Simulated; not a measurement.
## Is Li2Nb in the C11b ordering a stable metal?

Question: is the lattice of Li2Nb in the C11b ordering stable, and if so, what are its coupling constant and resistivity?

Method: DFT PBE, scalar-relativistic, plane waves, PAW.

The structure was built from a prototype and need not be the compound's stable phase.

## Step 1: The structure

The structure is tetragonal, space group I4/mmm (No. 139). The conventional cell has a = 3.429 Å, b = 3.429 Å, c = 10.287 Å, α = 90.00°, β = 90.00°, γ = 90.00°. Nearest to Nb lie 8 Li at 2.97 Å. Li has 4 Li at 2.97 Å and 4 Nb at 2.97 Å nearest. Farther neighbours are not listed.

## Step 2: Relaxation

Lattice constant and positions set the bands and the force constants, so the cell is relaxed first.

Input file input.yaml:

```yaml
crystal:
  lattice:
    - [3.42899, 0.0, 0.0]
    - [0.0, 3.42899, 0.0]
    - [1.7145, 1.7145, 5.14349]
  atoms:
    - { symbol: Nb, position: [0.0, 0.0, 0.0] }
    - { symbol: Li, position: [0.66666667, 0.66666667, 0.66666667] }
    - { symbol: Li, position: [0.33333333, 0.33333333, 0.33333333] }
kpoints:
  mp_grid: { grid: [10, 10, 10] }
hamiltonian:
  xc: pbe
scf:
  occupations: { method: gaussian, width: 0.1 }
output:
  forces: true
  stress: true
  eigenvalues: true
relax:
  adjacent_minimum: "off"
  f_tol: 0.005
  max_steps: 80
  cell: { stress_tol: 0.05 }
```

On the command line:

```sh
> dft run input.yaml --threads 4 --pin off --max-ram 8192MiB --backend cpu --events-out ev --progress --plain --runs-dir out
```

Numbers of over 12 decimals in the logs are rounded to 6 here.

What it wrote:

```text
Engine: dft, x86_64-unknown-linux-gnu
Pseudopotentials: kind: paw
Pseudopotential: Nb, paw, valence charge 13, recommended cutoff 420 eV (normal), Nb.paw
Pseudopotential: Li, paw, valence charge 3, recommended cutoff 420 eV (normal), Li.paw
Functional definition: PBE
  parameter kappa = 0.804
  parameter beta = 0.066725
  exchange = pbe_x(kappa = kappa, mu = beta*pi^2/3)
  correlation = pbe_c(beta = beta)
Crystal: 3 atoms, lattice volume = 60.477 Å³
Basis set: ecut = 420 eV, 1185 PW (Γ), exchange–correlation on 48×48×80 points (8 copies of the dense FFT grid, shifted against one another)
Bands: 14, of which v1, the nominal top of the filled ones, is band 10 counted from 1 (9 counted from 0)
Symmetry: 16 space group operations
Space group: I4/mmm (ITA 139), of the structure as read, at distance tolerance 3.9e-5 Å
k-points: 102 of 1000
Non-local potential: Nb, projectors of the file, l = 0: 3, l = 1: 2, l = 2: 2, l = 3: 1
Non-local potential: Li, projectors of the file, l = 0: 3, l = 1: 2, l = 2: 1
PAW form: soft (Blöchl's): semilocal exchange-correlation on the pseudo side does not see the compensation charge
PAW one-centre angular grid: Nb, 590 points (default); XC on 64 Gauss nodes
PAW one-centre angular grid: Li, 110 points (default); XC on 64 Gauss nodes
Initial density: superposition of atomic densities (neutral atoms: chi_scale 0, normalization atom), corrected by the library's trained network
Initial wavefunctions: pseudopotential atomic-orbital guess
Functional: x = pbe(κ = 0.804, μ = 0.219515), c = pbe(β = 0.066725)
SCF iter   1: F=—  HF=-4959.349505 eV  |F-HF|=—  |Δ(HF+E_count)|=         —  Δρ=5.23e-3  dr2=5.17e-2  ethr=1.77e-3  ⟨swp⟩=4.5  Hψ=6508  notcnv=0
preconditioner: auto → Kerker (q_TF=auto, 2.249 Å⁻¹)  [metal: Δε(μ)=0.011 eV  Ē_g=2.956 eV  σ=0.100 eV  W_gap=0.06  n_scr=10 (ndim 8)  ℏωp=12.6 eV  f_vac=0.000  D(μ)=4.07/eV (n_scr^D=32)]
SCF iter   2: F=—  HF=-4959.342768 eV  |F-HF|=—  |Δ(HF+E_count)|=   6.74e-3  Δρ=2.80e-3  dr2=1.25e-2  ethr=2.72e-4  ⟨swp⟩=1.0  Hψ=2244  notcnv=0
SCF iter   3: F=—  HF=-4959.340563 eV  |F-HF|=—  |Δ(HF+E_count)|=   2.20e-3  Δρ=9.54e-4  dr2=1.34e-3  ethr=6.57e-5  ⟨swp⟩=1.0  Hψ=1424  notcnv=0
SCF iter   4: F=—  HF=-4959.340333 eV  |F-HF|=—  |Δ(HF+E_count)|=   2.30e-4  Δρ=2.12e-4  dr2=3.75e-5  ethr=7.08e-6  ⟨swp⟩=1.8  Hψ=1576  notcnv=0
SCF iter   5: F=—  HF=-4959.340317 eV  |F-HF|=—  |Δ(HF+E_count)|=   1.59e-5  Δρ=5.65e-5  dr2=2.87e-6  ethr=1.98e-7  ⟨swp⟩=2.0  Hψ=1630  notcnv=0
SCF iter   6: F=-4959.340317 eV  HF=-4959.340317 eV  |F-HF|=2.80e-8  |Δ(HF+E_count)|=   1.72e-7  Δρ=1.18e-5  dr2=7.26e-8  ethr=5.26e-10  ⟨swp⟩=3.6  Hψ=5697  notcnv=0
SCF 1 converged in 6 iterations: F = -4959.340317 eV  dr2 = 7.26e-8
  greatest PAW one-centre occupation: 1.000 electrons in one spin orbital (limit 2), on the Li atom at site 2 (counted from 0), in its partial waves of l = 0
relax step   1: F+E_penalty+E_count = -4959.34031661 eV  Δ(F+E_penalty+E_count) = +0.000e0 eV  max|allowed force component| = 2.003e-1 eV/Å  Δτ_max = 0.0000 Å  P = -7.863 GPa  Ω = 60.477 Å³  (6 SCF iters, dr2 threshold 1.00e-7 eV, accepted)
Crystal: 3 atoms, lattice volume = 54.250 Å³
Basis set: ecut = 420 eV, 1053 PW (Γ), exchange–correlation on 48×48×80 points (8 copies of the dense FFT grid, shifted against one another)
Initial density: handed on by an earlier stage of this run
Initial wavefunctions: those handed on with the density
iter 1 solved again at ethr=7.84e-4 eV; its pass at ethr=3.10e-3 eV (dr2=1.49e-1 eV) is discarded
SCF iter   1: F=—  HF=-4959.740748 eV  |F-HF|=—  |Δ(HF+E_count)|=         —  Δρ=9.01e-3  dr2=1.47e-1  ethr=7.84e-4  ⟨swp⟩=1.0  Hψ=8913  notcnv=0
preconditioner: auto → Kerker (q_TF=auto, 2.291 Å⁻¹)  [metal: Δε(μ)=0.011 eV  Ē_g=3.315 eV  σ=0.100 eV  W_gap=0.06  n_scr=10 (ndim 8)  ℏωp=13.3 eV  f_vac=0.000  D(μ)=4.94/eV (n_scr^D=62)]
SCF iter   2: F=—  HF=-4959.716961 eV  |F-HF|=—  |Δ(HF+E_count)|=   2.38e-2  Δρ=3.12e-3  dr2=1.41e-2  ethr=7.75e-4  ⟨swp⟩=2.0  Hψ=1929  notcnv=0
SCF iter   3: F=—  HF=-4959.715216 eV  |F-HF|=—  |Δ(HF+E_count)|=   1.74e-3  Δρ=1.27e-3  dr2=1.18e-3  ethr=7.41e-5  ⟨swp⟩=1.3  Hψ=1468  notcnv=0
SCF iter   4: F=—  HF=-4959.715080 eV  |F-HF|=—  |Δ(HF+E_count)|=   1.36e-4  Δρ=1.99e-4  dr2=4.08e-5  ethr=6.18e-6  ⟨swp⟩=2.4  Hψ=2251  notcnv=0
SCF iter   5: F=—  HF=-4959.715085 eV  |F-HF|=—  |Δ(HF+E_count)|=   5.06e-6  Δρ=4.87e-5  dr2=1.33e-6  ethr=2.15e-7  ⟨swp⟩=1.6  Hψ=1546  notcnv=0
SCF iter   6: F=-4959.715085 eV  HF=-4959.715085 eV  |F-HF|=2.26e-8  |Δ(HF+E_count)|=   1.71e-8  Δρ=1.20e-5  dr2=9.04e-8  ethr=1.58e-9  ⟨swp⟩=5.3  Hψ=6191  notcnv=0
SCF 2 converged in 6 iterations: F = -4959.715085 eV  dr2 = 9.04e-8
relax step   2: F+E_penalty+E_count = -4959.71508509 eV  Δ(F+E_penalty+E_count) = -3.748e-1 eV  max|allowed force component| = 2.732e-1 eV/Å  Δτ_max = 0.0437 Å  P = -5.426 GPa  Ω = 54.250 Å³  energy of the carried Pulay correction = +3.412e-4 eV  (6 SCF iters, dr2 threshold 3.00e-7 eV, accepted)
Crystal: 3 atoms, lattice volume = 49.598 Å³
Basis set: ecut = 420 eV, 957 PW (Γ), exchange–correlation on 48×48×80 points (8 copies of the dense FFT grid, shifted against one another)
iter 1 solved again at ethr=1.78e-3 eV; its pass at ethr=3.10e-3 eV (dr2=3.38e-1 eV) is discarded
SCF iter   1: F=—  HF=-4960.077643 eV  |F-HF|=—  |Δ(HF+E_count)|=         —  Δρ=1.34e-2  dr2=3.37e-1  ethr=1.78e-3  ⟨swp⟩=1.0  Hψ=9817  notcnv=0
preconditioner: auto → Kerker (q_TF=auto, 2.325 Å⁻¹)  [metal: Δε(μ)=0.003 eV  Ē_g=3.630 eV  σ=0.100 eV  W_gap=0.02  n_scr=10 (ndim 8)  ℏωp=14.0 eV  f_vac=0.000  D(μ)=4.92/eV (n_scr^D=54)]
SCF iter   2: F=—  HF=-4960.030251 eV  |F-HF|=—  |Δ(HF+E_count)|=   4.74e-2  Δρ=4.80e-3  dr2=3.84e-2  ethr=1.77e-3  ⟨swp⟩=2.0  Hψ=1662  notcnv=0
SCF iter   3: F=—  HF=-4960.024146 eV  |F-HF|=—  |Δ(HF+E_count)|=   6.11e-3  Δρ=1.54e-3  dr2=2.41e-3  ethr=2.02e-4  ⟨swp⟩=1.0  Hψ=1549  notcnv=0
SCF iter   4: F=—  HF=-4960.023736 eV  |F-HF|=—  |Δ(HF+E_count)|=   4.09e-4  Δρ=3.61e-4  dr2=8.18e-5  ethr=1.27e-5  ⟨swp⟩=1.2  Hψ=1631  notcnv=0
SCF iter   5: F=—  HF=-4960.023716 eV  |F-HF|=—  |Δ(HF+E_count)|=   2.00e-5  Δρ=8.47e-5  dr2=3.78e-6  ethr=4.30e-7  ⟨swp⟩=2.3  Hψ=1810  notcnv=0
SCF iter   6: F=-4960.023716 eV  HF=-4960.023716 eV  |F-HF|=4.21e-9  |Δ(HF+E_count)|=   2.04e-7  Δρ=1.54e-5  dr2=1.03e-7  ethr=1.58e-9  ⟨swp⟩=5.8  Hψ=6593  notcnv=0
SCF 3 converged in 6 iterations: F = -4960.023716 eV  dr2 = 1.03e-7
[...]
relax step  15: F+E_penalty+E_count = -4960.75102216 eV  Δ(F+E_penalty+E_count) = -9.483e-3 eV  max|allowed force component| = 6.454e-3 eV/Å  Δτ_max = 0.0045 Å  P = +0.197 GPa  Ω = 52.338 Å³  energy of the carried Pulay correction = -1.743e-4 eV  (6 SCF iters, dr2 threshold 3.00e-7 eV, accepted)
relax step  16: F+E_penalty+E_count = -4960.74976393 eV  Δ(F+E_penalty+E_count) = +1.258e-3 eV  max|allowed force component| = 9.018e-2 eV/Å  Δτ_max = 0.0350 Å  P = +0.689 GPa  Ω = 53.103 Å³  energy of the carried Pulay correction = -2.217e-4 eV  (7 SCF iters, dr2 threshold 3.00e-7 eV, rejected (line search))
relax step  17: F+E_penalty+E_count = -4960.75398077 eV  Δ(F+E_penalty+E_count) = -2.959e-3 eV  max|allowed force component| = 1.990e-3 eV/Å  Δτ_max = 0.0059 Å  P = +0.146 GPa  Ω = 52.825 Å³  energy of the carried Pulay correction = -2.051e-4 eV  (9 SCF iters, accepted)
relax step  18: F+E_penalty+E_count = -4960.75404550 eV  Δ(F+E_penalty+E_count) = -6.473e-5 eV  max|allowed force component| = 1.357e-2 eV/Å  Δτ_max = 0.0033 Å  P = -0.286 GPa  Ω = 53.511 Å³  energy of the carried Pulay correction = -2.493e-4 eV  (6 SCF iters, dr2 threshold 2.76e-7 eV, accepted)
relax step  19: F+E_penalty+E_count = -4960.75440504 eV  Δ(F+E_penalty+E_count) = -3.595e-4 eV  max|allowed force component| = 1.073e-4 eV/Å  Δτ_max = 0.0010 Å  P = -0.001 GPa  Ω = 53.202 Å³  energy of the carried Pulay correction = -2.292e-4 eV  (6 SCF iters, dr2 threshold 2.87e-7 eV, accepted)
relax step  20: F+E_penalty+E_count = -4960.75441366 eV  Δ(F+E_penalty+E_count) = -8.624e-6 eV  max|allowed force component| = 4.438e-4 eV/Å  Δτ_max = 0.0006 Å  P = -0.015 GPa  Ω = 53.167 Å³  energy of the carried Pulay correction = -2.271e-4 eV  (7 SCF iters, accepted)
relax step  21: F+E_penalty+E_count = -4960.75509426 eV  Δ(F+E_penalty+E_count) = -6.806e-4 eV  max|allowed force component| = 5.158e-4 eV/Å  Δτ_max = 0.0000 Å  P = +0.008 GPa  Ω = 53.167 Å³  stress off target by 8.16e-2 GPa  SCF on the basis re-selected at this cell (its energy is not comparable with the rows above)  (7 SCF iters)
relax step  22: F+E_penalty+E_count = -4960.75512485 eV  Δ(F+E_penalty+E_count) = -3.059e-5 eV  max|allowed force component| = 4.801e-5 eV/Å  Δτ_max = 0.0008 Å  P = +0.008 GPa  Ω = 53.219 Å³  energy of the carried Pulay correction = -2.814e-6 eV  (6 SCF iters, dr2 threshold 1.66e-8 eV, accepted)
iter 1 solved again at ethr=7.05e-8 eV; its pass at ethr=3.10e-3 eV (dr2=1.34e-5 eV) is discarded
SCF iter   1: F=—  HF=-4960.755144 eV  |F-HF|=—  |Δ(HF+E_count)|=         —  Δρ=1.69e-5  dr2=1.15e-8  ethr=7.05e-8  ⟨swp⟩=3.0  Hψ=10704  notcnv=0
preconditioner: auto → none  [metal: Δε(μ)=0.029 eV  Ē_g=4.234 eV  σ=0.100 eV  W_gap=0.16  n_scr=4 (ndim 8)  ℏωp=13.5 eV  f_vac=0.000  D(μ)=2.79/eV (n_scr^D=22)]
SCF iter   2: F=—  HF=-4960.755128 eV  |F-HF|=—  |Δ(HF+E_count)|=   1.65e-5  Δρ=8.48e-6  dr2=8.80e-9  ethr=6.07e-11  ⟨swp⟩=2.2  Hψ=2419  notcnv=0
SCF iter   3: F=—  HF=-4960.755128 eV  |F-HF|=—  |Δ(HF+E_count)|=   1.04e-7  Δρ=5.71e-6  dr2=4.34e-10  ethr=4.63e-11  ⟨swp⟩=1.1  Hψ=1438  notcnv=0
SCF iter   4: F=—  HF=-4960.755128 eV  |F-HF|=—  |Δ(HF+E_count)|=   8.69e-8  Δρ=1.11e-6  dr2=5.28e-11  ethr=2.28e-12  ⟨swp⟩=2.1  Hψ=1865  notcnv=0
iter 5 did not close the SCF: its close was put off for the readings that it lacked (scf_convergence_deferred on its scf_iter line)
SCF iter   5: F=-4960.755128 eV  HF=-4960.755128 eV  |F-HF|=2.27e-11  |Δ(HF+E_count)|=   3.39e-9  Δρ=1.00e-7  dr2=2.76e-11  ethr=1.00e-12  ⟨swp⟩=1.0  Hψ=1428  notcnv=0
iter 6 did not close the SCF: its close was put off for the readings that it lacked (scf_convergence_deferred on its scf_iter line)
SCF iter   6: F=-4960.755128 eV  HF=-4960.755128 eV  |F-HF|=9.09e-13  |Δ(HF+E_count)|=    0.00e0  Δρ=2.53e-8  dr2=1.36e-12  ethr=1.00e-12  ⟨swp⟩=1.0  Hψ=1428  notcnv=0
iter 7 did not close the SCF: its close was put off for the readings that it lacked (scf_convergence_deferred on its scf_iter line)
SCF iter   7: F=-4960.755128 eV  HF=-4960.755128 eV  |F-HF|=9.09e-13  |Δ(HF+E_count)|=  9.09e-13  Δρ=3.35e-9  dr2=9.93e-15  ethr=1.00e-12  ⟨swp⟩=1.0  Hψ=1428  notcnv=0
iter 8 did not close the SCF: its close was put off for the readings that it lacked (scf_convergence_deferred on its scf_iter line)
SCF iter   8: F=-4960.755128 eV  HF=-4960.755128 eV  |F-HF|=0.00e0  |Δ(HF+E_count)|=  9.09e-13  Δρ=4.30e-10  dr2=1.69e-16  ethr=1.00e-12  ⟨swp⟩=1.0  Hψ=1428  notcnv=0
SCF iter   9: F=-4960.755128 eV  HF=-4960.755128 eV  |F-HF|=0.00e0  |Δ(HF+E_count)|=    0.00e0  Δρ=1.80e-10  dr2=6.12e-17  ethr=1.00e-12  ⟨swp⟩=1.5  Hψ=3324  notcnv=0
SCF 23 converged in 9 iterations: F = -4960.755128 eV  dr2 = 6.12e-17
relax step  23: F+E_penalty+E_count = -4960.75512783 eV  Δ(F+E_penalty+E_count) = -2.977e-6 eV  max|allowed force component| = 5.935e-5 eV/Å  Δτ_max = 0.0000 Å  P = +0.008 GPa  Ω = 53.219 Å³  stress off target by 1.40e-2 GPa  SCF on the basis re-selected at this cell (its energy is not comparable with the rows above)  (9 SCF iters)
basis re-selected at this cell: Δ(F+E_penalty+E_count) = -2.977e-6 eV, ΔP = -0.000 GPa vs the last step (what re-selecting the basis moved, of the pressure what is left beyond the Pulay correction that the steps carried, after the strain that the cell walked since its last selection, with what the two solves' SCF thresholds leave and, on support functions, any second-order correction that the steps lacked; it is no m [...]
SCF converged after 9 iterations
Free energy (F): -4960.755128 eV
Harris-Foulkes:  -4960.755128 eV  (|F-HF|=0.00e0)
Internal energy: -4960.741156 eV  (E = F + TS)
E sigma→0 (E₀):  -4960.748142 eV
Entropy (-TS):   -0.013972 eV (-4.657 meV/atom)
Fermi energy:    6.858850 eV
--- Per-component energies (eV) ---
  E_band       = -357.082661
  E_kinetic    = 438.102340
  E_local      = -1956.257851  (includes V_loc(G=0)·N_el)
  E_nonlocal   = 55.478851
  E_hartree    = 738.963269
  E_xc         = -195.540017
  E_vxc        = -238.697101  (∫ρ·V_xc dr)
  E_paw        = -3116.002976  (= ΣΔE_a)
  E_vpaw       = -133.635484  (= ΣTr[D̂ρ^β])
  E_aug_tail   = 0.000046  (compensation charges beyond the density's cutoff)
  E_ewald      = -925.484818
  E_smearing   = -0.013972  (= −TS)
  E_closure    = 0.000000  (closes the sum)
  Σ components = -4960.755128   (vs F -4960.755128, Δ=0.00e0)
--- Forces (eV/Å), atoms counted from 1 ---
  atom   1  Nb     0.00000000    -0.00000000     0.00000000
  atom   2  Li    -0.00000000    -0.00000000    -0.00005935
  atom   3  Li     0.00000000     0.00000000     0.00005935
  max |Σ_I F_I| component: 6.78e-21 eV/Å
--- Stress (GPa, compression-positive) ---
        0.004513       0.000000       0.000000
        0.000000       0.004513       0.000000
        0.000000       0.000000       0.014046
  P = ⅓ Tr σ = 0.0077 GPa (0.077 kbar)
--- Band table (eV; the first three rows and the last of 102) ---
  k-point 0: bands = [... 6 lower, 2.0644, 4.0562, 4.1181, 5.4021, 6.0267, 10.4030, 10.4030, 12.4205]
  k-point 1: bands = [... 6 lower, 2.0709, 4.0465, 4.1181, 5.3049, 6.1527, 10.4031, 10.4031, 12.4205]
  k-point 2: bands = [... 6 lower, 2.0883, 4.0192, 4.1181, 5.1374, 6.3997, 10.4034, 10.4034, 12.2878]
  k-point 101: bands = [... 6 lower, 2.9086, 6.0340, 6.0414, 9.1211, 10.8704, 11.0968, 12.7224, 13.2319]
--- Relaxed structure (20 steps of the walk, 19 accepted, 3 SCFs on fresh bases) ---
  F+E_penalty+E_count = -4960.75512783 eV   max|allowed force component| = 5.935e-5 eV/Å   (the final SCF, on the basis selected at the relaxed cell)
  cell:  # Å, volume = 53.2191 Å³
    - [2.652705, -3.1333410933116633e-13, -1.2893507893330949e-6]
    - [-3.1333410946811713e-13, 2.652705, -1.2893507894703944e-6]
    - [1.326356, 1.326356, 7.562913]
  atoms:
    - { symbol: Nb, position: [2.8105628171572145e-19, 2.8105551781577634e-19, -5.621097335251329e-19] }
    - { symbol: Li, position: [0.663281, 0.663281, 0.673438] }
    - { symbol: Li, position: [0.336719, 0.336719, 0.326562] }
```

Elapsed: 23 s, on 4 threads of Intel Xeon Platinum 8375C at 2.90GHz (Ice Lake), shared host; peak memory 0.5 GiB.

Relaxation path (22 of 23):

```csv
step,energy less that of the first step (eV),largest force component (eV/Å),pressure (GPa),volume (Å³)
1,0.0000,0.2003,-7.86,60.48
2,-0.3748,0.2732,-5.43,54.25
3,-0.6834,0.1804,-2.84,49.60
4,-0.9605,0.0273,-0.09,46.37
5,-1.1098,0.1555,1.90,45.24
6,-1.2167,0.0106,2.67,45.70
7,-1.2874,0.1231,1.29,47.11
8,-1.3345,0.0819,1.42,48.15
9,-1.3517,0.0161,-0.42,50.04
10,-1.3526,0.0007,0.11,49.58
11,-1.3526,0.0002,0.00,49.68
13,-1.3897,0.0126,0.38,50.53
14,-1.4012,0.0205,0.18,51.54
15,-1.4107,0.0065,0.20,52.34
16,-1.4094,0.0902,0.69,53.10
17,-1.4137,0.0020,0.15,52.82
18,-1.4137,0.0136,-0.29,53.51
19,-1.4141,0.0001,0.00,53.20
20,-1.4141,0.0004,-0.02,53.17
21*,-1.4148,0.0005,0.01,53.17
22,-1.4148,0.0000,0.01,53.22
23*,-1.4148,0.0001,0.01,53.22
```

Relaxation steps marked * repeat the geometry before them on a plane-wave basis chosen anew for their cell, so energy and pressure can jump there. Other such steps can lie between the rows shown. Relaxation step 16 was tried and not accepted.

Forces are held to the 16 operations that the run works with; a distortion that breaks them can't arise in this run.

```
     cell as run  before  after   change
           a (Å)   3.429  2.653  -22.6 %
           b (Å)   3.429  2.653  -22.6 %
           c (Å)   5.686  7.792  +37.0 %
           α (°)   72.45  80.20  +10.7 %
           β (°)   72.45  80.20  +10.7 %
volume (Å³/atom)   20.16  17.74  -12.0 %
```

The atoms that moved most (Å, as changes of fractional coordinates times the final cell):

```
atom     dx     dy      dz  length
 Li2  0.000  0.000   0.051   0.051
 Li3  0.000  0.000  -0.051   0.051
```

Final coordinates:

```
Nb Li
1.0
     2.65271    0.00000    0.00000
     0.00000    2.65271    0.00000
     1.32636    1.32636    7.56291
Nb Li
1 2
Direct
  0.00000 0.00000 0.00000
  0.66328 0.66328 0.67344
  0.33672 0.33672 0.32656
```

This step gave:

```
pressure          : 0.007691 GPa
volume per atom   : 17.74 Å³
metallic on mesh  : yes
gap on the k-mesh : 0 eV
```

The largest force is now 5.9e-5 eV/Å and the largest stress component 0.014 GPa.

## Step 3: Relaxation

The relaxation is repeated from the new cell as a check.

input.yaml, the sections that differ from step 2:

```yaml
crystal:
  lattice:
    - [2.652705157, 0.0, -1.2894e-06]
    - [0.0, 2.652705157, -1.2894e-06]
    - [1.3263562545, 1.3263562545, 7.5629131409]
  atoms:
    - { symbol: Nb, position: [0.0, 0.0, 0.0] }
    - { symbol: Li, position: [0.6632811568, 0.6632811568, 0.6734376863] }
    - { symbol: Li, position: [0.3367188432, 0.3367188432, 0.3265623137] }
kpoints:
  mp_grid: { grid: [12, 12, 12] }
# hamiltonian, scf, output, relax: as in step 2
```

What it wrote:

```text
[the first part of the log is left out]
  E_vxc        = -238.649842  (∫ρ·V_xc dr)
  E_paw        = -3115.991339  (= ΣΔE_a)
  E_vpaw       = -133.600878  (= ΣTr[D̂ρ^β])
  E_aug_tail   = 0.000044  (compensation charges beyond the density's cutoff)
  E_ewald      = -935.033014
  E_smearing   = -0.014082  (= −TS)
  E_closure    = 0.000000  (closes the sum)
  Σ components = -4960.745569   (vs F -4960.745569, Δ=0.00e0)
--- Forces (eV/Å), atoms counted from 1 ---
  atom   1  Nb     0.00000000    -0.00000000     0.00000000
[...]
P = ⅓ Tr σ = -0.0116 GPa (-0.116 kbar)
--- Band table (eV; the first three rows and the last of 163) ---
[...]
--- Relaxed structure (4 steps of the walk, 4 accepted, 1 SCFs on fresh bases) ---
[...]
cell:  # Å, volume = 53.1934 Å³
    - [2.663107, -3.1458965070383107e-13, -1.294437796926155e-6]
    - [-3.1458965070423107e-13, 2.663107, -1.294437796926978e-6]
    - [1.331557, 1.331557, 7.500334]
  atoms:
    - { symbol: Nb, position: [0, 0, 0] }
    - { symbol: Li, position: [0.663280, 0.663280, 0.673439] }
    - { symbol: Li, position: [0.336720, 0.336720, 0.326561] }
```

The job ended after 6.8 s (4 threads; peak memory 0.51 GiB).

The steps of the relaxation:

```
step  energy less that of the first step (eV)  largest force component (eV/Å)  pressure (GPa)  volume (Å³)
   1                                   0.0000                          0.0111            0.17        53.22
   2                                  -0.0004                          0.0374            0.08        53.32
   3                                  -0.0010                          0.0010           -0.06        53.26
   4                                  -0.0010                          0.0006           -0.01        53.19
   5                                  -0.0010                          0.0006           -0.01        53.19
```

The log counts 1 steps on a newly chosen plane-wave basis, not all of them marked here; energy and pressure can jump at such steps.

```csv
"conventional cell, symmetrised",before,after,change
a (Å),2.653,2.663,+0.4 %
b (Å),2.653,2.663,+0.4 %
c (Å),15.126,15.001,-0.8 %
volume (Å³/atom),17.74,17.73,-0.0 %
```

Final coordinates:

```xyz
3
Lattice="2.6631 0.0000 0.0000 0.0000 2.6631 0.0000 1.3316 1.3316 7.5003" Properties=species:S:1:pos:R:3 pbc="T T T"
Nb    0.0000    0.0000    0.0000
Li    2.6631    2.6631    5.0510
Li    1.3316    1.3316    2.4493
```

Numbers from this step:

```yaml
pressure: -0.01156 GPa
volume_per_atom: 17.73 Å³
```

The largest force is now 5.7e-4 eV/Å and the largest stress component 0.024 GPa.

[end of part 1 of 3]

[Logs are printed without paths, hosts, clocks, repeated set-up lines and the standing remarks that a program may print on its own settings, such as how far it seeks lower states.]

[Hosts, paths, dates, database ids (printed as entryN), source tags and the programs' standing remarks are cut or masked in the printed files.]
